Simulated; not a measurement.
# H-GeGe-H chair monolayer in a perpendicular field, part 2 of 2

What dipole does a perpendicular field induce in the H-GeGe-H chair monolayer, and does the gap follow? A positive field points along +c.

Plane-wave DFT, PBE-D3(BJ), built-in PAW.

So far. Step 2 (Relaxation): The lattice constant a goes from 3.960 to 4.042 Å.

**3. Single point, field 0**

A sawtooth potential applies the field, turning back in the middle of the vacuum. With the dipole correction the typed value is the field outside the slab. The induced dipole is small, so the SCF threshold is tight.

The cell differs from the one that the last finished run ended in (c 38.620 → 21.843 Å).

Input file input.yaml:

```yaml
crystal:
  lattice:
    - [4.0423259636, 0.0, 0.0]
    - [-2.0211629818, 3.5007569748, 0.0]
    - [0.0, 0.0, 21.8427481043]
  atoms:
    - { symbol: H, position: [0.6666666667, 0.3333333333, 0.412036066] }
    - { symbol: Ge, position: [0.6666666667, 0.3333333333, 0.4830123457] }
    - { symbol: Ge, position: [0.3333333333, 0.6666666667, 0.5169876543] }
    - { symbol: H, position: [0.3333333333, 0.6666666667, 0.587963934] }
kpoints:
  mp_grid: { grid: [12, 12, 1] }
  band_path:
    path: [[0, 0, 0], [0.5, 0, 0], [0.33333333, 0.33333333, 0], [0, 0, 0]]
    npoints: 16
hamiltonian:
  xc: pbe
  dispersion: d3bj
scf:
  occupations: { method: fermi_dirac, width: 0.02585 }
  convergence: { dr2_threshold: 1.0e-10 }
efield:
  axis: 3
  dipole_correction: true
  ramp_position: 0.97
  ramp_width: 0.06
  amplitude: 0
output:
  dos: { projected: true, e_range: [-6, 5] }
  write_potential: true
  write_density: true
  volumetric_format: npy
  elf: true
```

Started as:

```sh
dft run input.yaml --threads 2 --pin off --max-ram 3072MiB --backend cpu --events-out ev --progress --plain --runs-dir out
```

Numbers of over 12 decimals in the logs are rounded to 6 here.

Log:

```text
[...]
Crystal: 4 atoms, lattice volume = 309.101 Å³
Basis set: ecut = 420 eV, 6037 PW (Γ)
Bands: 19, of which v1, the nominal top of the filled ones, is band 15 counted from 1 (14 counted from 0)
Symmetry: 6 space group operations
k-points: 19 of 144 (time reversal used)
[...]
SCF iter   1: F=—  HF=-8621.644553 eV  |F-HF|=—  |Δ(HF+E_count)|=         —  Δρ=7.10e-4  dr2=4.39e-3  ethr=1.77e-3  p=-0.000 e·Å  D=-2.32e-14 V/Å  ΔV_dip=0.00 eV  dr2_dipole=1.09e-9  V_vac-E_F(+/−)=4.62/4.62 eV  ⟨swp⟩=6.8  Hψ=1978  notcnv=0
efield: sawtooth ramp at fractional position 0.9700 (set: `efield.ramp_position`, or a place that a band, a saddle search or an elastic batch's reference lends), width 0.0600; the density the first Hamiltonian is built on has a dipole p = -0.000 e·Å; the dipole correction subtracts the counter field D = -2.32e-14 V/Å, which shifts the + side's vacuum level by +0.00 eV against the − side's; the planar-averaged density in the ramp window peaks in size at 2.6e-6 e/Å³
[...]
SCF iter   2: F=—  HF=-8621.643741 eV  |F-HF|=—  |Δ(HF+E_count)|=   8.12e-4  Δρ=4.22e-4  dr2=1.04e-3  ethr=1.46e-5  p=-0.000 e·Å  D=-1.19e-5 V/Å  ΔV_dip=0.00 eV  dr2_dipole=3.57e-9  V_vac-E_F(+/−)=4.46/4.46 eV  ⟨swp⟩=2.3  Hψ=878  notcnv=0
[...]
SCF iter   9: F=-8621.644932 eV  HF=-8621.644932 eV  |F-HF|=1.42e-10  |Δ(HF+E_count)|=  6.95e-10  Δρ=6.61e-8  dr2=9.85e-12  ethr=1.00e-12  p=-0.000 e·Å  D=-4.15e-8 V/Å  ΔV_dip=0.00 eV  dr2_dipole=1.40e-15  V_vac-E_F(+/−)=4.33/4.33 eV  ⟨swp⟩=3.5  Hψ=905  notcnv=0
SCF 1 converged in 9 iterations: F = -8621.644932 eV  dr2 = 9.85e-12
[...]
NSCF: frozen V_eff on 49 k-points
efield: sawtooth ramp at fractional position 0.9700 (kept from the solve that this one continues, or follows in the run), width 0.0600; the density the first Hamiltonian is built on has a dipole p = -0.000 e·Å; the dipole correction subtracts the counter field D = -4.15e-8 V/Å, which shifts the + side's vacuum level by +0.00 eV against the − side's; the planar-averaged density in the ramp window peaks in size at 3.6e-7 e/Å³
[...]
SCF converged after 9 iterations
Free energy (F): -8621.644932 eV
[...]
Internal energy: -8621.644932 eV  (E = F + TS)
E sigma→0 (E₀):  -8621.644932 eV
Fermi energy:    -2.338417 eV
Dipole field:    D = -0.000000 V/Å  (p = -0.000000 e·Å, saw-weighted, corrected)
Work function:   Φ+ = 4.3286 eV   Φ− = 4.3286 eV
Levels:          The Fermi level and band energies are counted from a zero that moves with the ramp; work functions are not
[...]
--- Band table (eV; the first three rows and the last of 19) ---
  k-point 0: bands = [... 11 lower, -9.1434, -5.4051, -2.9036, -2.9036, -1.7914, 0.8742, 1.2471, 1.2471]
  k-point 1: bands = [... 11 lower, -9.1474, -5.4093, -3.7817, -3.0614, -0.9890, 0.9426, 1.0431, 1.5185]
  k-point 2: bands = [... 11 lower, -9.1887, -5.4350, -4.9162, -3.4235, -0.4560, 1.1114, 1.2512, 2.0548]
  k-point 18: bands = [... 11 lower, -11.3290, -6.1609, -5.9684, -5.9684, 1.4201, 1.6509, 1.6509, 3.9490]
```

Wall time 10 s (2 threads of Arm Neoverse V1, shared host); peak memory 0.51 GiB.

Reading the cycles: dr2 is the Hartree energy of the density residual (eV), the measure of convergence; HF is the Harris–Foulkes estimate of the energy, which meets the free energy F at convergence.

Numbers from this step:

```
gap on the k-mesh                  : 1.112 eV
dipole along the normal            : -1.40e-7 e·Å
gap along the path                 : 1.112 eV
smallest direct gap along the path : 1.112 eV
ionisation energy, upper face      : 4.894 eV
electron affinity, upper face      : 3.782 eV
gap, the smaller of path and mesh  : 1.112 eV
```

Running mean over a fixed 2.8 Å (it still follows the layers) of the planar mean; the ramp of the sawtooth is left out. Electron's electrostatic potential energy less the Fermi level against z:

| z (Å) | electron's electrostatic potential energy less the Fermi level (eV) |
| --- | --- |
| 2.91 | 4.33 |
| 3.35 | 4.33 |
| 3.79 | 4.33 |
| 4.22 | 4.33 |
| 4.66 | 4.33 |
| 5.10 | 4.33 |
| 5.53 | 4.33 |
| 5.97 | 4.33 |
| 6.41 | 4.32 |
| 6.84 | 4.30 |
| 7.28 | 4.21 |
| 7.72 | 3.90 |
| 8.15 | 3.57 |
| 8.59 | 2.89 |
| 9.03 | 1.48 |
| 9.47 | -0.559 |
| 9.90 | -2.67 |
| 10.34 | -4.10 |
| 10.78 | -4.67 |
| 11.07 | -4.67 |
| 11.50 | -4.10 |
| 11.94 | -2.67 |
| 12.38 | -0.559 |
| 12.81 | 1.48 |
| 13.25 | 2.89 |
| 13.69 | 3.57 |
| 14.12 | 3.90 |
| 14.56 | 4.21 |
| 15.00 | 4.30 |
| 15.44 | 4.32 |
| 15.87 | 4.33 |
| 16.31 | 4.33 |
| 16.75 | 4.33 |
| 17.18 | 4.33 |
| 17.62 | 4.33 |
| 18.06 | 4.33 |
| 18.49 | 4.33 |
| 18.93 | 4.33 |

The density of states has structure finer than the step of the table below, so its rows give means over 0.25 eV, whole bins alone (the curve runs from -6 to 2.52 eV). Peaks (eV: height): -4.180: 5.23, -3.900: 6.68, -3.600: 3.97, -3.350: 6.18, -3.080: 7.58, 1.910: 1.60.

The density of states by energy, zero at the Fermi level of the run, which the smearing sets inside the gap; means over each step:

| energy (eV) | density of states (states/eV a cell) |
| --- | --- |
| -4.50 | 0 |
| -4.25 | 1.13 |
| -4.00 | 3.59 |
| -3.75 | 1.26 |
| -3.50 | 3.16 |
| -3.25 | 4.87 |
| -3.00 | 2.29 |
| -2.75 | 1.04 |
| -2.50 | 1.05 |
| -2.25 | 1.38 |
| -2.00 | 1.23 |
| -1.75 | 0.820 |
| -1.50 | 0.665 |
| -1.25 | 0.522 |
| -1.00 | 0.446 |
| -0.75 | 0.341 |
| -0.50 | 0.0264 |
| -0.25 | 0 |
| 0.00 | 0 |
| 0.25 | 0 |
| 0.50 | 0.00165 |
| 0.75 | 0.0263 |
| 1.00 | 0.0586 |
| 1.25 | 0.0933 |
| 1.50 | 0.686 |
| 1.75 | 1.29 |
| 2.00 | 1.36 |
| 2.25 | 0.926 |

Projected DOS per atom over height of the atomic layer and energy from the Fermi level. Layers: H Ge Ge H from below.

Ten even steps from '_' (0.00 states/eV) to '@' (1.17 states/eV), each cell a mean:
```
__----__
__++++__
__----__
________
________
________
________
________
__....__
__::::__
__::::__
__====__
__++++__
__====__
++%%%%++
++@@@@++
::%%%%::
..----..
________
________
________
________
```
Columns: height of the atomic layer (Å) from 9 to 12.8 (not evenly spaced); rows upwards: energy from the Fermi level (eV) from -5.96 to 2.5.

The electronic bands at the labelled points (eV, zero at the Fermi level of the run, which the smearing sets inside the gap):

| point | band 12 | band 13 | band 14 | band 15 | band 16 | band 17 | band 18 | band 19 |
| --- | --- | --- | --- | --- | --- | --- | --- | --- |
| Γ | -6.80 | -3.07 | -0.57 | -0.57 | 0.55 | 3.21 | 3.59 | 3.59 |
| halfway | -7.02 | -3.51 | -3.11 | -1.48 | 1.73 | 3.72 | 3.89 | 4.95 |
| M | -8.27 | -4.20 | -3.37 | -2.09 | 1.40 | 3.21 | 4.13 | 6.06 |
| halfway | -8.41 | -4.07 | -3.43 | -3.02 | 3.04 | 3.39 | 4.31 | 4.74 |
| K | -8.99 | -3.82 | -3.63 | -3.63 | 3.76 | 3.99 | 3.99 | 6.29 |
| halfway | -7.16 | -3.62 | -3.21 | -2.15 | 3.19 | 3.23 | 3.89 | 4.76 |
| Γ | -6.80 | -3.07 | -0.57 | -0.57 | 0.55 | 3.21 | 3.59 | 3.59 |

The electronic bands as a text plot (rows in eV, shown from -8.6 to 3.6 only):

```
    3.3 |++++++++       ++++++++++++++          +++++++++++++++++
    2.8 |                         ++                  +++
    2.3 |                        +                       +
    1.8 |    +++++++++         ++                         +++
    1.3 |  ++         +++++++++                              ++
    0.8 | +                                                    +
    0.3 |+                                                      +
   -0.2 |
   -0.7 |******                                             *****
   -1.2 |  *   ****                                      *** **
   -1.7 |   *      ******                             ***   *
   -2.2 |    ***         ********                  ***    **
   -2.7 |       *                **             ***      *
   -3.2 |*****************************      *********************
   -3.8 |          ***               *****************
   -4.3 |             ***************
   -4.8 |
   -5.3 |
   -5.8 |
   -6.3 |
   -6.8 |***********                                  ***********
   -7.3 |           ****                         *****
   -7.8 |               **                     **
   -8.3 |                 ***********       ***
         Γ                   M           K                      Γ
```

Electrostatic potential energy in the ca plane at fractional y = 0.333, with atoms of H and Ge within 0.2 Å of it. With pseudopotentials it is smooth inside the atoms' cores, unlike the true potential.

Values in eV, 6 rows by 16 columns, each cell a mean:
```
  2   2   2   2   2   2   2   0 -10 -11   0   2   2   2   2   2
  2   2   2   2   2   2   0 -16 -24 -25  -2   2   2   2   2   2
  2   2   2   2   2   2   1 -10 -22 -23  -1   2   2   2   2   2
  2   2   2   2   2   2   2   1  -6  -6   0   2   2   2   2   2
  2   2   2   2   2   2   2   2   0  -4  -1   1   2   2   2   2
  2   2   2   2   2   2   2   1   0  -3  -1   2   2   2   2   2
```
Columns run along c (16.0 Å, from fractional 0.08 to 0.81 of the cell; values clipped at the 3rd and 97th percentile), rows up along a (4.0 Å). Atoms in or near the plane, at fractional coordinates: H at (0.41, 0.67), Ge at (0.48, 0.67).

Valence density in the ca plane at fractional y = 0.333, with atoms of H and Ge within 0.2 Å of it. It is the smooth field of the valence electrons, not physical close to the nuclei.

Ten steps, logarithmic in the rise over the least value, from '0' (0 e/Å³) to '9' (38 e/Å³), each cell a mean:
```
00000000000000000000000111100000000000000000
00000000000000000000111233110000000000000000
00000000000000000001222587310000000000000000
00000000000000000001322698410000000000000000
00000000000000000001222476310000000000000000
00000000000000000000011122110000000000000000
00000000000000000000000011100000000000000000
00000000000000000000000001100000000000000000
00000000000000000000000000000000000000000000
00000000000000000000000000000000000000000000
00000000000000000000000001100000000000000000
```
Columns run along c (16.0 Å, from fractional 0.08 to 0.81 of the cell), rows up along a (4.0 Å). Atoms in or near the plane, at fractional coordinates: H at (0.41, 0.67), Ge at (0.48, 0.67).

ELF in the ca plane at fractional y = 0.333, with atoms of H and Ge within 0.2 Å of it. It is the smooth field of the valence electrons, not physical close to the nuclei.

Values in units of 1e-1, 6 rows by 16 columns, each cell a mean:
```
0.0 0.0 0.0 0.0 0.0 2.2 7.8 7.6 4.0 5.3 2.7 0.5 0.2 0.0 0.0 0.0
0.0 0.0 0.0 0.0 0.2 5.6 9.9 9.8 2.9 2.2 2.7 0.1 0.0 0.0 0.0 0.0
0.0 0.0 0.0 0.0 0.2 5.0 9.7 9.6 3.3 2.9 2.7 0.1 0.0 0.0 0.0 0.0
0.0 0.0 0.0 0.0 0.0 1.1 5.6 5.6 4.0 6.0 2.7 1.1 0.5 0.0 0.0 0.0
0.0 0.0 0.0 0.0 0.0 0.0 0.1 0.3 2.6 4.9 3.1 5.5 3.3 0.2 0.0 0.0
0.0 0.0 0.0 0.0 0.0 0.0 0.6 0.9 3.0 5.6 3.0 4.3 2.5 0.1 0.0 0.0
```
Columns run along c (16.0 Å, from fractional 0.08 to 0.81 of the cell), rows up along a (4.0 Å). Atoms in or near the plane, at fractional coordinates: H at (0.41, 0.67), Ge at (0.48, 0.67).

The gap is 1.11 eV, with the valence edge 4.89 eV and the conduction edge 3.78 eV under the upper vacuum level.

**4. Single point, field 0.1 V/Å**

Changes to input.yaml since step 3:

```diff
@@ -26,5 +26,4 @@
   ramp_width: 0.06
-  amplitude: 0
+  amplitude: 0.1
 output:
-  dos: { projected: true, e_range: [-6, 5] }
   write_potential: true
@@ -32,2 +31 @@
   volumetric_format: npy
-  elf: true
```

Log:

```text
[...]
Crystal: 4 atoms, lattice volume = 309.101 Å³
Basis set: ecut = 420 eV, 6037 PW (Γ)
Bands: 19, of which v1, the nominal top of the filled ones, is band 15 counted from 1 (14 counted from 0)
Symmetry: 6 space group operations
k-points: 19 of 144 (time reversal used)
[...]
--- Band table (eV; the first three rows and the last of 19) ---
  k-point 0: bands = [... 11 lower, -9.1440, -5.4056, -2.9041, -2.9041, -1.7921, 0.8303, 1.2466, 1.2466]
  k-point 1: bands = [... 11 lower, -9.1480, -5.4098, -3.7822, -3.0619, -0.9898, 0.8848, 1.0665, 1.5180]
  k-point 2: bands = [... 11 lower, -9.1893, -5.4356, -4.9166, -3.4240, -0.4570, 1.0582, 1.2792, 1.9399]
  k-point 18: bands = [... 11 lower, -11.3215, -6.1614, -5.9855, -5.9523, 1.4189, 1.6439, 1.6548, 3.9436]
[key lines of the parts left out:]
SCF converged after 11 iterations
Free energy (F): -8621.646427 eV
Fermi energy:    -2.339033 eV
Dipole field:    D = 0.017502 V/Å  (p = 0.029897 e·Å, saw-weighted, corrected)
```

Wall time 11 s (2 threads); peak memory 0.48 GiB.

The dipole is 0.0299 e·Å, and the gap 1.112 eV.

**5. Single point, field -0.1 V/Å**

Changes to input.yaml since step 4:

```diff
@@ -26,3 +26,3 @@
   ramp_width: 0.06
-  amplitude: 0.1
+  amplitude: -0.1
 output:
```

Log:

```text
[...]
Crystal: 4 atoms, lattice volume = 309.101 Å³
Basis set: ecut = 420 eV, 6037 PW (Γ)
Bands: 19, of which v1, the nominal top of the filled ones, is band 15 counted from 1 (14 counted from 0)
Symmetry: 6 space group operations
k-points: 19 of 144 (time reversal used)
[...]
--- Band table (eV; the first three rows and the last of 19) ---
  k-point 0: bands = [... 11 lower, -9.1440, -5.4056, -2.9041, -2.9041, -1.7921, 0.8303, 1.2466, 1.2466]
  k-point 1: bands = [... 11 lower, -9.1480, -5.4098, -3.7822, -3.0619, -0.9898, 0.8848, 1.0665, 1.5180]
  k-point 2: bands = [... 11 lower, -9.1893, -5.4356, -4.9166, -3.4240, -0.4570, 1.0582, 1.2792, 1.9399]
  k-point 18: bands = [... 11 lower, -11.3215, -6.1614, -5.9855, -5.9523, 1.4189, 1.6439, 1.6548, 3.9436]
[key lines of the parts left out:]
SCF converged after 11 iterations
Free energy (F): -8621.646427 eV
Fermi energy:    -2.339033 eV
Dipole field:    D = -0.017502 V/Å  (p = -0.029897 e·Å, saw-weighted, corrected)
```

Run time: 11 s. Hardware: 2 threads; peak memory 0.48 GiB; 21 s of CPU time.

The dipole is -0.0299 e·Å, and the gap 1.112 eV.

**6. Response, atoms held**

This step: plane-wave DFT, PBE-D3(BJ), built-in PAW; response to a field along the normal, atoms held.

The dipoles give the slope, and the difference of two potentials shows where the field is screened.

This step gave:

```
equivalent conductor thickness p/(ε₀AE) : 3.823 Å
distance between the outer atoms        : 3.843 Å
```

The dipole of the cell by applied field:

| applied field (V/Å) | dipole of the cell (e·Å) |
| --- | --- |
| -0.1000 | -0.0299 |
| 0.0000 | -1.4e-7 |
| 0.1000 | 0.0299 |

Local field over the applied field, running mean. From the potentials at -0.1 and 0.1 V/Å; running mean over 2.5 Å. The local field over applied field by z:

| z (Å) | local field over applied field |
| --- | --- |
| 4.5 | 1.000 |
| 5.0 | 1.000 |
| 5.5 | 0.999 |
| 6.0 | 0.996 |
| 6.5 | 0.987 |
| 7.0 | 0.962 |
| 7.5 | 0.902 |
| 8.0 | 0.791 |
| 8.5 | 0.652 |
| 9.0 | 0.507 |
| 9.5 | 0.343 |
| 10.0 | 0.201 |
| 10.5 | 0.136 |
| 11.0 | 0.129 |
| 11.5 | 0.147 |
| 12.0 | 0.240 |
| 12.5 | 0.396 |
| 13.0 | 0.554 |
| 13.5 | 0.696 |
| 14.0 | 0.830 |
| 14.5 | 0.926 |
| 15.0 | 0.973 |
| 15.5 | 0.991 |
| 16.0 | 0.997 |
| 16.5 | 0.999 |
| 17.0 | 1.000 |
| 17.5 | 1.000 |

Electrons, planar mean, per unit field. Table of induced electron density by z:

| z (Å) | induced electron density (e/Å³ per V/Å) |
| --- | --- |
| 4.08 | 1.4e-7 |
| 4.51 | 3.9e-7 |
| 4.81 | 8.2e-7 |
| 5.24 | 2.5e-6 |
| 5.53 | 5.1e-6 |
| 5.97 | 1.5e-5 |
| 6.26 | 3.1e-5 |
| 6.70 | 8.6e-5 |
| 6.99 | 1.7e-4 |
| 7.43 | 4.3e-4 |
| 7.72 | 7.7e-4 |
| 8.15 | 0.00169 |
| 8.45 | 0.00253 |
| 8.88 | 0.00314 |
| 9.32 | 0.00116 |
| 9.61 | 3.1e-4 |
| 10.05 | 0.00147 |
| 10.34 | 0.00247 |
| 10.78 | 7.0e-4 |
| 11.07 | -7.0e-4 |
| 11.50 | -0.00247 |
| 11.80 | -0.00147 |
| 12.23 | -3.1e-4 |
| 12.52 | -0.00116 |
| 12.96 | -0.00314 |
| 13.40 | -0.00253 |
| 13.69 | -0.00169 |
| 14.12 | -7.7e-4 |
| 14.42 | -4.3e-4 |
| 14.85 | -1.7e-4 |
| 15.14 | -8.6e-5 |
| 15.58 | -3.1e-5 |
| 15.87 | -1.5e-5 |
| 16.31 | -5.1e-6 |
| 16.60 | -2.5e-6 |
| 17.04 | -8.2e-7 |
| 17.33 | -3.9e-7 |
| 17.77 | -1.4e-7 |

The smaller of the gaps on the path and on the k-mesh, counted as 0 under 0.03 eV. The gap stays at 1.11 eV for applied field from -0.1 to 0.1 V/Å.

By hand: between -0.1 and 0.1 V/Å the dipole changes by 0.05979 e·Å, a slope of 0.2990 e·Å²/V. A perfect conductor of thickness t has p = ε₀AEt, so t = 180.95 × 0.2990 / 14.151 = 3.82 Å (e/ε₀ = 180.95 V·Å, A in Å²).

The induced dipole is that of a conductor 3.82 Å thick.

**7. What came out**

```yaml
gap_without_field: 1.11 eV
ionisation_energy_upper_face: 4.89 eV
electron_affinity_upper_face: 3.78 eV
equivalent_conductor_thickness_atoms_held: 3.82 Å
```

**Reading.** The induced dipole equals that of a perfect conductor 3.82 Å thick, while the outer atoms lie 3.84 Å apart; an out-of-plane ε follows only once a thickness t is chosen, by 1 − 1/ε = 3.82 Å / t. The gap stays within 0.01 eV of 1.11 eV over the fields run, up to 0.1 V/Å in size. Semilocal functionals give gaps that are too small, and excitons are not included. Spin-orbit coupling is left out.

[Logs are printed without paths, hosts, clocks, repeated set-up lines and the standing remarks that a program may print on its own settings, such as how far it seeks lower states.]

[Hosts, paths, dates, database ids (printed as entryN), source tags and the programs' standing remarks are cut or masked in the printed files.]

[Maps of the electrostatic potential energy from the program leave out the sawtooth potential of an applied field or a dipole correction, so their vacuum need not be flat; planar profiles and work functions include it.]

[The density of states shown here was stored with 400 of the rows of the run's finer table, so its peaks can read low, often by over a quarter, or be missed, and its means over a window can be off by a tenth or more.]
